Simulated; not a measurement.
# A vacancy of C at several sites of C(110) slab, H on the bottom face (90 atoms): runs compared

Aim: make a vacancy of C at several sites of C(110) slab, H on the bottom face (90 atoms), relax each, and compare their energies.

Computed with an electronic-structure code: Kohn-Sham DFT, PBE+D3(BJ), PAW (set soft_2), plane waves.

## 1. The cell as built

The cell holds 90 atoms: 60 C and 30 H. Its edges and angles: a = 12.611 Å, b = 10.701 Å, c = 14.151 Å, α = 90.0°, β = 90.0°, γ = 90.0°. It derives from C (diamond-structure). Diamond-structure C (a = 3.567 Å), (110) slab of 2 atomic planes, 5 x 3 surface cells, H on the broken bonds of the bottom face, 12 Å of vacuum; displaced by a Gaussian of 0.02 Å. Regions: slab, 60 atoms (60 C); hydrogen, 30 atoms (30 H). Vacuum lies along c.

What the set-up can't give: The main run has no spin polarisation, so any moments at edges, vacancies or dangling bonds can't form in it. The Brillouin zone is sampled at Γ only, in a cell whose shortest periodic width is 11 Å. 79 of the 90 atoms are held fixed where they were built.

## 2. The reference run

The reference is a single point at the end of the relaxation.

Every defect cell starts from the geometry of this run and is relaxed in the fixed cell.

Its input, with most atom lines left out:

```yaml
crystal:
  lattice:
    - [12.61125, 0.0, 0.0]
    - [0.0, 10.701, 0.0]
    - [0.0, 0.0, 14.15111]
  atoms:
    - { symbol: C, position: [0.90047, 0.16544, 0.48653] }
    - { symbol: C, position: [0.99961, 0.08516, 0.48665] }
    - { symbol: C, position: [0.00217, 0.99974, 0.57556] }
    - { symbol: C, position: [0.89902, 0.25417, 0.57613] }
    - { symbol: C, position: [0.1023, 0.16843, 0.4873] }
    - { symbol: C, position: [0.19946, 0.08842, 0.48817] }
    - { symbol: C, position: [0.20217, 0.00169, 0.57627] }
    [... atom lines 8 to 90 left out ...]
kpoints:
  mp_grid: { grid: [1, 1, 1] }
hamiltonian:
  xc: pbe
  dispersion: d3bj
scf:
  occupations: { method: fermi_dirac, width: 0.025 }
output:
  forces: true
  populations: intrinsic
  dos:
    method: { smearing: { sigma: 0.15 } }
    de: 0.1
    projected:
      site_lists:
        C: [C]
        H: [H]
        slab: [0, 1, 2, 3, 4, 5, 6, 7, 8, 9, 10, 11, 12, 13, 14, 15, 16, 17, 18, 19, 20, 21, 22, 23, 24, 25, 26, 27, 28, 29, 30, 31, 32, 33, 34, 35, 36, 37, 38, 39, 40, 41, 42, 43, 44, 45, 46, 47, 48, 49, 50, 51, 52, 53, 54, 55, 56, 57, 58, 59]
        hydrogen: [60, 61, 62, 63, 64, 65, 66, 67, 68, 69, 70, 71, 72, 73, 74, 75, 76, 77, 78, 79, 80, 81, 82, 83, 84, 85, 86, 87, 88, 89]
  eigenvalues: true
  write_density: true
  write_potential: true
  volumetric_format: npy
  elf: true
```

```
free energy per atom   : -172.0596 eV/atom
r.m.s. force component : 1.674 eV/Å
```

Filled and empty levels are parted by 0.398 eV at Γ alone; the mesh holds the band edges only if they fold onto it, so the gap at this level can be narrower or closed, and states at the surface or the caps may set it.

## 3. The runs

Each row is one run, on 4 threads of Arm Neoverse V2, shared host. The free energy is the program's total, comparable only between runs with the same functional, potentials and atoms.

```
                                 run  atoms    outcome  ionic steps, all passes  free energy (eV)  time  host memory (GiB)
           Single point at the start     90  converged                        -        -15478.761  12 s                1.5
                          Relaxation     90  converged                        6        -15485.366  45 s                1.6
Single point at the relaxed geometry     90  converged                        -        -15485.366  21 s                1.6
              Vacancy of C, site C31     89  converged                        5        -15232.030  58 s                1.6
              Vacancy of C, site C24     89  converged                        4        -15231.905  47 s                1.6
              Vacancy of C, site C43     89  converged                        6        -15231.887  66 s                1.6
              Vacancy of C, site C16     89  converged                        5        -15231.880  60 s                1.6
              Vacancy of C, site C48     89  converged                        5        -15232.118  56 s                1.6
```

In some runs the program notes that the exchange-correlation potential is rough where the density is thin.

The surroundings of site C48, the cheapest one, after relaxation: 12 atoms, nearest first, with positions taken from that point. Atoms keep their numbers of the cell before the removal, where the removed atom was number 48.

```
atom      x      y      z  distance (Å)  bonds     Fx     Fy  Fz (eV/Å)
  C7  -1.20   0.78   0.17          1.44      2  -1.87  -0.91      -2.06
 C15   1.36   0.54  -0.06          1.46      2   0.00   0.00       0.00
 C45   0.03  -1.01  -1.08          1.48      3   0.59  -0.93      -1.08
 H83   0.05  -0.39  -1.96          2.00      1   0.00   0.42      -0.62
 C14   1.30   1.60  -1.07          2.32      4  -1.65   2.59      -0.11
  C6  -1.24   1.70  -1.08          2.37      4   2.01  -0.79      -0.68
 C36  -2.42   0.04  -0.01          2.42      3   0.00   0.00       0.00
 C56   2.52  -0.13   0.16          2.53      3  -0.26   2.07      -1.81
 C34  -1.24  -1.91  -1.13          2.54      4   0.87   3.17       4.39
 C46   1.28  -1.92  -1.08          2.55      4  -0.09   4.71       2.87
 H64  -1.22   1.03  -2.01          2.56      1  -0.14   0.65       0.53
 H68   1.27   1.02  -2.01          2.59      1   0.17   0.29      -0.31
```

The column of bonds counts only the pairs C-C within 1.85 Å, C-H within 1.34 Å; other neighbours, such as metal atoms beside each other in a compound, aren't counted, and periodic images can show an atom twice.

Atoms held fixed keep their forces.

## 4. The sites compared

All these cells hold the same atoms, so their energies can be compared with no chemical potential.

```
site  neighbours  mean distance (Å)  atoms within 6 Å  energy over the best site (eV)  before relaxation (eV)  gain on relaxing (eV)
 C48          C3               1.45                68                            0.00                    0.00                   0.17
 C31          C3               1.44                68                            0.09                    0.17                   0.26
 C24          C3               1.49                68                            0.21                    0.10                   0.06
 C43          C3               1.46                68                            0.23                    0.19                   0.14
 C16          C3               1.47                68                            0.24                    0.21                   0.15
```

Neighbours are those of the relaxed host within 1.85 Å (C-C), 1.34 Å (C-H); other pairs aren't counted.

## 5. What came out

The cheapest site is C48 (3 neighbours, C3); the dearest, C16 (3 neighbours, C3), costs 0.24 eV more. Sites with the same first shell differ by up to 0.24 eV, from their geometry, farther neighbours or the strain of the held atoms. Relaxation gains 0.061 to 0.26 eV and leaves the best site the same.

Caveats: Defects are neutral and interact with their images. The defect cells ran without spin polarisation, so cut bonds can't carry moments. Held atoms near a site can't respond, which biases energies and gains. Only 5 of the 60 C sites were tried; unless symmetry makes the others alike to these, a cheaper one may exist. The slab bears a dipole and has periodic images along its normal, so a spurious field crosses the vacuum. 79 atoms were held in place, and force statistics include the forces on them.

The DFT runs together took 6.1 min of wall time.

[Logs are printed without paths, hosts, clocks, repeated set-up lines and the standing remarks that a program may print on its own settings, such as how far it seeks lower states.]

[Hosts, paths, dates, database ids (printed as entryN), source tags and the programs' standing remarks are cut or masked in the printed files.]
